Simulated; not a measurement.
**Decaying states in the gap of SrMg2BiAs**

Wanted: the relaxed cell of SrMg2BiAs, its band edges and its decay constants. It is built by putting Bi for part of the As in the SrMg2As2 structure of space group P-3m1, with the volume rescaled by atomic radii. The parent structure comes from the Materials Project.

Method: PBEsol DFT, plane waves, PAW files, in the first sound run; inputs show where later runs differ.

The structure was built from a prototype and need not be the compound's stable phase.

### 1. Set-up

Symmetry: P3m1, No. 156, trigonal system. Conventional cell: a = 4.517 Å, b = 4.517 Å, c = 7.584 Å, α = 90.00°, β = 90.00°, γ = 120.00°. Sr has 3 As at 3.28 Å and 3 Bi at 3.28 Å nearest. Nearest to Mg lie 3 Bi at 2.73 Å and 1 As at 2.78 Å. Mg has 3 As at 2.73 Å and 1 Bi at 2.78 Å nearest. Bi has 4 Mg at 2.73 to 2.78 Å and 3 Sr at 3.28 Å nearest. Nearest to As lie 4 Mg at 2.73 to 2.78 Å and 3 Sr at 3.28 Å. It derives from SrMg2As2. Bi for part of the As in the SrMg2As2 structure of space group P-3m1. Farther neighbours are not listed.

### 2. Relaxing the new crystal

The substituted atoms don't fit the parent's cell, so cell and atoms relax together. A small smearing keeps the run stable in case the gap closes on the way.

The input, input.yaml:

```yaml
crystal:
  lattice:
    - [4.5173068855, 0.0, 0.0]
    - [-2.2586534428, 3.9121025195, 0.0]
    - [0.0, 0.0, 7.5841508546]
  atoms:
    - { symbol: Sr, position: [0.0, 0.0, 0.0] }
    - { symbol: Mg, position: [0.6666666667, 0.3333333333, 0.37093538] }
    - { symbol: Mg, position: [0.3333333333, 0.6666666667, 0.62906462] }
    - { symbol: Bi, position: [0.3333333333, 0.6666666667, 0.26262806] }
    - { symbol: As, position: [0.6666666667, 0.3333333333, 0.73737194] }
kpoints:
  mp_grid: { grid: [6, 6, 4] }
scf:
  occupations: { method: gaussian, width: 0.03 }
hamiltonian:
  xc: pbesol
output:
  forces: true
  stress: true
relax:
  f_tol: 0.02
  max_steps: 60
  cell: {}
```

Run with:

```
$ dft run input.yaml --threads 2 --pin off --max-ram 4096MiB --backend cpu --events-out ev --progress --plain --runs-dir out
```

Numbers of over 12 decimals in the logs are rounded to 6 here.

The program printed:

```text
Engine: dft, aarch64-unknown-linux-gnu
Pseudopotentials: kind: paw
Pseudopotential: Sr, paw, valence charge 10, recommended cutoff 420 eV (normal), Sr.paw
Pseudopotential: Mg, paw, valence charge 10, recommended cutoff 420 eV (normal), Mg.paw
Pseudopotential: Bi, paw, valence charge 15, recommended cutoff 420 eV (normal), Bi.paw
Pseudopotential: As, paw, valence charge 15, recommended cutoff 420 eV (normal), As.paw
Functional definition: PBEsol
  exchange = pbesol_x
  correlation = pbesol_c
Crystal: 5 atoms, lattice volume = 134.028 Å³
Basis set: ecut = 420 eV, 2635 PW (Γ), exchange–correlation on 64×64×108 points (8 copies of the dense FFT grid, shifted against one another)
Bands: 36, of which v1, the nominal top of the filled ones, is band 30 counted from 1 (29 counted from 0)
Symmetry: 6 space group operations
Space group: P3m1 (ITA 156), of the structure as read, at distance tolerance 5.1e-5 Å
k-points: 24 of 144 (time reversal used)
Non-local potential: Sr, projectors of the file, l = 0: 3, l = 1: 2, l = 2: 2
Non-local potential: Mg, projectors of the file, l = 0: 3, l = 1: 2, l = 2: 1
Non-local potential: Bi, projectors of the file, l = 0: 2, l = 1: 2, l = 2: 2, l = 3: 2
Non-local potential: As, projectors of the file, l = 0: 2, l = 1: 2, l = 2: 3, l = 3: 1
PAW form: soft (Blöchl's): semilocal exchange-correlation on the pseudo side does not see the compensation charge
PAW frozen core: Sr, regenerated for the run's functional, and the local potential with it (the file was generated under x = pbe(κ = 0.804, μ = 0.219515), c = pbe(β = 0.066725))
PAW frozen core: Mg, regenerated for the run's functional, and the local potential with it (the file was generated under x = pbe(κ = 0.804, μ = 0.219515), c = pbe(β = 0.066725))
PAW frozen core: Bi, regenerated for the run's functional, and the local potential with it (the file was generated under x = pbe(κ = 0.804, μ = 0.219515), c = pbe(β = 0.066725))
PAW frozen core: As, regenerated for the run's functional, and the local potential with it (the file was generated under x = pbe(κ = 0.804, μ = 0.219515), c = pbe(β = 0.066725))
PAW one-centre angular grid: Sr, 110 points (default); XC on 64 Gauss nodes
PAW one-centre angular grid: Mg, 110 points (default); XC on 64 Gauss nodes
PAW one-centre angular grid: Bi, 590 points (default); XC on 64 Gauss nodes
PAW one-centre angular grid: As, 590 points (default); XC on 64 Gauss nodes
Initial density: superposition of atomic densities (neutral atoms: chi_scale 0, normalization atom), corrected by the library's trained network
Initial wavefunctions: pseudopotential atomic-orbital guess
Functional: x = pbesol(κ = 0.804, μ = 0.123457), c = pbesol(β = 0.046)
SCF iter   1: F=—  HF=-24374.892137 eV  |F-HF|=—  |Δ(HF+E_count)|=         —  Δρ=2.76e-3  dr2=2.54e-2  ethr=1.77e-3  ⟨swp⟩=9.0  Hψ=4298  notcnv=0  defer=1
preconditioner: auto → Resta (q_TF=auto, 2.386 Å⁻¹)  ε∞=4.0  [insulator: Δε(μ)=0.921 eV  Ē_g=7.357 eV  σ=0.030 eV  W_gap=1.00  n_scr=34 (ndim 8)  ℏωp=12.8 eV  f_vac=0.019  D(μ)=0.00/eV (n_scr^D=0)  ε∞_Penn≈4.0]
SCF iter   2: F=—  HF=-24374.887101 eV  |F-HF|=—  |Δ(HF+E_count)|=   5.04e-3  Δρ=1.49e-3  dr2=7.86e-3  ethr=4.24e-5  ⟨swp⟩=2.2  Hψ=1670  notcnv=0  defer=34
SCF iter   3: F=—  HF=-24374.885745 eV  |F-HF|=—  |Δ(HF+E_count)|=   1.36e-3  Δρ=5.33e-4  dr2=1.23e-3  ethr=1.31e-5  ⟨swp⟩=2.5  Hψ=1501  notcnv=0  defer=34
SCF iter   4: F=—  HF=-24374.885511 eV  |F-HF|=—  |Δ(HF+E_count)|=   2.34e-4  Δρ=2.54e-4  dr2=2.09e-4  ethr=2.05e-6  ⟨swp⟩=2.0  Hψ=1335  notcnv=0  defer=34
SCF iter   5: F=—  HF=-24374.885517 eV  |F-HF|=—  |Δ(HF+E_count)|=   6.09e-6  Δρ=7.50e-5  dr2=3.56e-5  ethr=3.48e-7  ⟨swp⟩=2.0  Hψ=974  notcnv=0  defer=34
SCF iter   6: F=—  HF=-24374.885496 eV  |F-HF|=—  |Δ(HF+E_count)|=   2.10e-5  Δρ=3.29e-5  dr2=2.72e-6  ethr=5.94e-8  ⟨swp⟩=2.0  Hψ=1339  notcnv=0  defer=34
SCF iter   7: F=—  HF=-24374.885497 eV  |F-HF|=—  |Δ(HF+E_count)|=   5.64e-7  Δρ=8.54e-6  dr2=1.81e-7  ethr=4.54e-9  ⟨swp⟩=2.0  Hψ=1339  notcnv=0  defer=34
SCF iter   8: F=-24374.885497 eV  HF=-24374.885497 eV  |F-HF|=2.23e-8  |Δ(HF+E_count)|=   1.19e-7  Δρ=2.52e-6  dr2=3.77e-8  ethr=1.67e-10  ⟨swp⟩=5.0  Hψ=3461  notcnv=0
SCF 1 converged in 8 iterations: F = -24374.885497 eV  dr2 = 3.77e-8
  greatest PAW one-centre occupation: 1.000 electrons in one spin orbital (limit 2), on the Mg atom at site 1 (counted from 0), in its partial waves of l = 0
relax step   1: F+E_penalty+E_count = -24374.88549681 eV  Δ(F+E_penalty+E_count) = +0.000e0 eV  max|allowed force component| = 9.080e-1 eV/Å  Δτ_max = 0.0000 Å  P = +2.639 GPa  Ω = 134.028 Å³  (8 SCF iters, dr2 threshold 1.00e-7 eV, accepted)
Crystal: 5 atoms, lattice volume = 141.597 Å³
Basis set: ecut = 420 eV, 2779 PW (Γ), exchange–correlation on 64×64×108 points (8 copies of the dense FFT grid, shifted against one another)
Initial density: handed on by an earlier stage of this run
Initial wavefunctions: those handed on with the density
iter 1 solved again at ethr=1.99e-4 eV; its pass at ethr=3.10e-3 eV (dr2=1.19e-1 eV) is discarded
SCF iter   1: F=—  HF=-24375.084550 eV  |F-HF|=—  |Δ(HF+E_count)|=         —  Δρ=9.64e-3  dr2=1.19e-1  ethr=1.99e-4  ⟨swp⟩=1.9  Hψ=4924  notcnv=0
preconditioner: auto → Resta (q_TF=auto, 2.365 Å⁻¹)  ε∞=4.1  [insulator: Δε(μ)=0.112 eV  Ē_g=7.119 eV  σ=0.030 eV  W_gap=0.99  n_scr=34 (ndim 8)  ℏωp=12.5 eV  f_vac=0.025  D(μ)=0.02/eV (n_scr^D=0)  ε∞_Penn≈4.1]
SCF iter   2: F=—  HF=-24375.059992 eV  |F-HF|=—  |Δ(HF+E_count)|=   2.46e-2  Δρ=4.95e-3  dr2=2.81e-2  ethr=1.98e-4  ⟨swp⟩=2.3  Hψ=1390  notcnv=0
SCF iter   3: F=—  HF=-24375.056005 eV  |F-HF|=—  |Δ(HF+E_count)|=   3.99e-3  Δρ=9.44e-4  dr2=1.75e-3  ethr=4.68e-5  ⟨swp⟩=2.8  Hψ=1556  notcnv=0
SCF iter   4: F=—  HF=-24375.056207 eV  |F-HF|=—  |Δ(HF+E_count)|=   2.02e-4  Δρ=2.76e-4  dr2=2.37e-4  ethr=2.91e-6  ⟨swp⟩=2.0  Hψ=1371  notcnv=0
SCF iter   5: F=—  HF=-24375.056175 eV  |F-HF|=—  |Δ(HF+E_count)|=   3.18e-5  Δρ=1.28e-4  dr2=4.47e-5  ethr=3.95e-7  ⟨swp⟩=2.0  Hψ=1367  notcnv=0
SCF iter   6: F=—  HF=-24375.056168 eV  |F-HF|=—  |Δ(HF+E_count)|=   6.84e-6  Δρ=4.47e-5  dr2=4.51e-6  ethr=7.44e-8  ⟨swp⟩=2.0  Hψ=1368  notcnv=0
SCF iter   7: F=-24375.056171 eV  HF=-24375.056171 eV  |F-HF|=1.82e-7  |Δ(HF+E_count)|=   2.35e-6  Δρ=1.11e-5  dr2=2.66e-7  ethr=8.33e-10  ⟨swp⟩=4.8  Hψ=3807  notcnv=0
SCF 2 converged in 7 iterations: F = -24375.056171 eV  dr2 = 2.66e-7
relax step   2: F+E_penalty+E_count = -24375.05617085 eV  Δ(F+E_penalty+E_count) = -1.707e-1 eV  max|allowed force component| = 4.844e-1 eV/Å  Δτ_max = 0.1950 Å  P = -0.855 GPa  Ω = 141.597 Å³  energy of the carried Pulay correction = -5.246e-4 eV  (7 SCF iters, dr2 threshold 5.00e-7 eV, accepted)
Crystal: 5 atoms, lattice volume = 139.646 Å³
Basis set: ecut = 420 eV, 2743 PW (Γ), exchange–correlation on 64×64×108 points (8 copies of the dense FFT grid, shifted against one another)
iter 1 solved again at ethr=1.51e-5 eV; its pass at ethr=3.10e-3 eV (dr2=9.06e-3 eV) is discarded
SCF iter   1: F=—  HF=-24375.114085 eV  |F-HF|=—  |Δ(HF+E_count)|=         —  Δρ=2.91e-3  dr2=9.48e-3  ethr=1.51e-5  ⟨swp⟩=2.4  Hψ=5004  notcnv=0
preconditioner: auto → Resta (q_TF=auto, 2.370 Å⁻¹)  ε∞=4.1  [insulator: Δε(μ)=0.435 eV  Ē_g=7.192 eV  σ=0.030 eV  W_gap=1.00  n_scr=34 (ndim 8)  ℏωp=12.6 eV  f_vac=0.017  D(μ)=0.00/eV (n_scr^D=0)  ε∞_Penn≈4.1]
SCF iter   2: F=—  HF=-24375.112005 eV  |F-HF|=—  |Δ(HF+E_count)|=   2.08e-3  Δρ=1.51e-3  dr2=2.51e-3  ethr=1.51e-5  ⟨swp⟩=2.1  Hψ=1539  notcnv=0
SCF iter   3: F=—  HF=-24375.111598 eV  |F-HF|=—  |Δ(HF+E_count)|=   4.08e-4  Δρ=2.15e-4  dr2=9.46e-5  ethr=4.18e-6  ⟨swp⟩=2.0  Hψ=1526  notcnv=0
SCF iter   4: F=—  HF=-24375.111604 eV  |F-HF|=—  |Δ(HF+E_count)|=   6.06e-6  Δρ=6.12e-5  dr2=1.22e-5  ethr=1.58e-7  ⟨swp⟩=2.0  Hψ=1008  notcnv=0
SCF iter   5: F=—  HF=-24375.111605 eV  |F-HF|=—  |Δ(HF+E_count)|=   8.87e-7  Δρ=1.74e-5  dr2=9.74e-7  ethr=2.03e-8  ⟨swp⟩=2.0  Hψ=1385  notcnv=0
SCF iter   6: F=-24375.111604 eV  HF=-24375.111605 eV  |F-HF|=2.42e-7  |Δ(HF+E_count)|=   7.99e-8  Δρ=6.99e-6  dr2=1.23e-7  ethr=8.33e-10  ⟨swp⟩=5.0  Hψ=3501  notcnv=0
SCF 3 converged in 6 iterations: F = -24375.111604 eV  dr2 = 1.23e-7
relax step   3: F+E_penalty+E_count = -24375.11160447 eV  Δ(F+E_penalty+E_count) = -5.543e-2 eV  max|allowed force component| = 1.477e-1 eV/Å  Δτ_max = 0.0607 Å  P = -0.155 GPa  Ω = 139.646 Å³  energy of the carried Pulay correction = -3.922e-4 eV  (6 SCF iters, dr2 threshold 5.00e-7 eV, accepted)
[...]
relax step   4: F+E_penalty+E_count = -24375.11479392 eV  Δ(F+E_penalty+E_count) = -3.189e-3 eV  max|allowed force component| = 1.393e-2 eV/Å  Δτ_max = 0.0333 Å  P = +0.115 GPa  Ω = 138.976 Å³  energy of the carried Pulay correction = -3.463e-4 eV  (5 SCF iters, dr2 threshold 5.00e-7 eV, accepted)
[...]
relax step   5: F+E_penalty+E_count = -24375.11494971 eV  Δ(F+E_penalty+E_count) = -1.558e-4 eV  max|allowed force component| = 3.607e-3 eV/Å  Δτ_max = 0.0029 Å  P = +0.015 GPa  Ω = 139.259 Å³  energy of the carried Pulay correction = -3.657e-4 eV  (5 SCF iters, dr2 threshold 4.38e-8 eV, accepted)
Initial wavefunctions: pseudopotential atomic-orbital guess (no wavefunctions were taken with the density)
iter 1 solved again at ethr=2.39e-6 eV; its pass at ethr=3.10e-3 eV (dr2=1.44e-3 eV) is discarded
SCF iter   1: F=—  HF=-24375.115208 eV  |F-HF|=—  |Δ(HF+E_count)|=         —  Δρ=1.45e-4  dr2=7.92e-7  ethr=2.39e-6  ⟨swp⟩=3.4  Hψ=6521  notcnv=0
eigensolver tolerance schedule: the retry pair's looser diagonalisation over-reported the residual by 1813.64 of it (diagonalisation noise at an unbounded share of the residual, at the tolerance the schedule requests for it); recorded, not acted on — ethr = c·dr2/N_el stays at c = 1.0e-1
preconditioner: auto → Resta (q_TF=auto, 2.371 Å⁻¹)  ε∞=4.0  [insulator: Δε(μ)=0.486 eV  Ē_g=7.208 eV  σ=0.030 eV  W_gap=1.00  n_scr=34 (ndim 8)  ℏωp=12.6 eV  f_vac=0.017  D(μ)=0.00/eV (n_scr^D=0)  ε∞_Penn≈4.0]
SCF iter   2: F=—  HF=-24375.115284 eV  |F-HF|=—  |Δ(HF+E_count)|=   7.61e-5  Δρ=7.32e-5  dr2=2.08e-7  ethr=1.32e-9  ⟨swp⟩=3.0  Hψ=1994  notcnv=0
SCF iter   3: F=—  HF=-24375.115307 eV  |F-HF|=—  |Δ(HF+E_count)|=   2.28e-5  Δρ=1.25e-5  dr2=1.01e-8  ethr=3.47e-10  ⟨swp⟩=2.1  Hψ=1089  notcnv=0
SCF iter   4: F=—  HF=-24375.115308 eV  |F-HF|=—  |Δ(HF+E_count)|=   6.64e-7  Δρ=7.17e-7  dr2=9.86e-10  ethr=1.69e-11  ⟨swp⟩=2.1  Hψ=1368  notcnv=0
SCF iter   5: F=—  HF=-24375.115308 eV  |F-HF|=—  |Δ(HF+E_count)|=  3.64e-11  Δρ=3.33e-7  dr2=2.71e-10  ethr=1.64e-12  ⟨swp⟩=2.1  Hψ=1390  notcnv=0
SCF iter   6: F=-24375.115308 eV  HF=-24375.115308 eV  |F-HF|=2.18e-11  |Δ(HF+E_count)|=  1.89e-10  Δρ=1.12e-7  dr2=3.58e-11  ethr=1.00e-12  ⟨swp⟩=4.0  Hψ=3665  notcnv=0
SCF 6 converged in 6 iterations: F = -24375.115308 eV  dr2 = 3.58e-11
relax step   6: F+E_penalty+E_count = -24375.11530794 eV  Δ(F+E_penalty+E_count) = -3.582e-4 eV  max|allowed force component| = 3.609e-3 eV/Å  Δτ_max = 0.0000 Å  P = +0.015 GPa  Ω = 139.259 Å³  stress off target by 1.84e-2 GPa  SCF on the basis re-selected at this cell (its energy is not comparable with the rows above)  (6 SCF iters)
basis re-selected at this cell: Δ(F+E_penalty+E_count) = -3.582e-4 eV, ΔP = -0.000 GPa vs the last step (what re-selecting the basis moved, of the pressure what is left beyond the Pulay correction that the steps carried, after the strain that the cell walked since its last selection, with what the two solves' SCF thresholds leave and, on support functions, any second-order correction that the steps lacked; it is no m [...]
SCF converged after 6 iterations
Free energy (F): -24375.115308 eV
Harris-Foulkes:  -24375.115308 eV  (|F-HF|=2.18e-11)
Internal energy: -24375.115308 eV  (E = F + TS)
E sigma→0 (E₀):  -24375.115308 eV
Fermi energy:    7.857878 eV
--- Per-component energies (eV) ---
  E_band       = -1165.366936
  E_kinetic    = 805.765526
  E_local      = -7690.808673  (includes V_loc(G=0)·N_el)
  E_nonlocal   = 286.062798
  E_hartree    = 3023.101210
  E_xc         = -458.102836
  E_vxc        = -459.860143  (∫ρ·V_xc dr)
  E_paw        = -15510.645397  (= ΣΔE_a)
  E_vpaw       = -152.728538  (= ΣTr[D̂ρ^β])
  E_aug_tail   = -0.000462  (compensation charges beyond the density's cutoff)
  E_ewald      = -4831.795726
  E_core_change = 1.308253  (= ΣΔE_core)
  E_smearing   = -0.000000  (= −TS)
  E_closure    = 0.000000  (closes the sum)
  Σ components = -24375.115308   (vs F -24375.115308, Δ=0.00e0)
--- Forces (eV/Å), atoms counted from 1 ---
  atom   1  Sr     0.00000000     0.00000000    -0.00299432
  atom   2  Mg     0.00000000    -0.00000000     0.00360910
  atom   3  Mg    -0.00000000     0.00000000    -0.00250246
  atom   4  Bi    -0.00000000     0.00000000     0.00104983
  atom   5  As     0.00000000     0.00000000     0.00083806
  max |Σ_I F_I| component: 1.94e-7 eV/Å
--- Stress (GPa, compression-positive) ---
        0.018408       0.000000       0.000000
        0.000000       0.018408       0.000000
        0.000000       0.000000       0.008082
  P = ⅓ Tr σ = 0.0150 GPa (0.150 kbar)
--- Relaxed structure (5 steps of the walk, 5 accepted, 1 SCFs on fresh bases) ---
  F+E_penalty+E_count = -24375.11530794 eV   max|allowed force component| = 3.609e-3 eV/Å   (the final SCF, on the basis selected at the relaxed cell)
  cell:  # Å, volume = 139.2588 Å³
    - [4.595053, 2.936436726434864e-11, 7.08283471686321e-18]
    - [-2.297527, 3.979433, -1.2341604515701353e-18]
    - [1.189144070406518e-17, 4.472936063141394e-18, 7.615722]
  atoms:
    - { symbol: Sr, position: [-3.256734605551788e-18, -1.0855782018292342e-18, -0.017472] }
    - { symbol: Mg, position: [0.666667, 0.333333, 0.387194] }
    - { symbol: Mg, position: [0.333333, 0.666667, 0.639006] }
    - { symbol: Bi, position: [0.333333, 0.666667, 0.249539] }
    - { symbol: As, position: [0.666667, 0.333333, 0.741732] }
```

Wall time 31 s (2 threads of Arm Neoverse V2, shared host); peak memory 0.44 GiB.

The steps of the relaxation:

```
step  energy less that of the first step (eV)  largest force component (eV/Å)  pressure (GPa)  volume (Å³)
   1                                   0.0000                          0.9080            2.64       134.03
   2                                  -0.1707                          0.4844           -0.85       141.60
   3                                  -0.2261                          0.1477           -0.15       139.65
   4                                  -0.2293                          0.0139            0.11       138.98
   5                                  -0.2295                          0.0036            0.02       139.26
  6*                                  -0.2298                          0.0036            0.01       139.26
```

Relaxation steps marked * repeat the geometry before them on a plane-wave basis chosen anew for their cell, so energy and pressure can jump there.

The run keeps the 6 symmetry operations that it works with, so distortions that break them were not tested.

```
conventional cell, symmetrised  before  after  change
                         a (Å)   4.517  4.595  +1.7 %
                         b (Å)   4.517  4.595  +1.7 %
                         c (Å)   7.584  7.616  +0.4 %
              volume (Å³/atom)   26.81  27.85  +3.9 %
```

The atoms that moved most (Å, as changes of fractional coordinates times the final cell):

```
atom     dx     dy      dz  length
 Sr1  0.000  0.000  -0.133   0.133
 Mg2  0.000  0.000   0.124   0.124
 Bi4  0.000  0.000  -0.100   0.100
 Mg3  0.000  0.000   0.076   0.076
 As5  0.000  0.000   0.033   0.033
```

The relaxed structure:

```xyz
5
Lattice="4.5951 0.0000 0.0000 -2.2975 3.9794 0.0000 0.0000 0.0000 7.6157" Properties=species:S:1:pos:R:3 pbc="T T T"
Sr    0.0000    0.0000   -0.1331
Mg    2.2975    1.3265    2.9488
Mg    0.0000    2.6530    4.8665
Bi    0.0000    2.6530    1.9004
As    2.2975    1.3265    5.6488
```

This step gave:

| Item | Value |
| --- | --- |
| free energy | -24375.1153 eV |
| Fermi energy | 7.858 eV |
| pressure | 0.01497 GPa |

The largest force component on a free atom ends at 0.0036 eV/Å.

(Part 1 of 3 ends here.)

[Logs are printed without paths, hosts, clocks, repeated set-up lines and the standing remarks that a program may print on its own settings, such as how far it seeks lower states.]

[Hosts, paths, dates, database ids (printed as entryN), source tags and the programs' standing remarks are cut or masked in the printed files.]
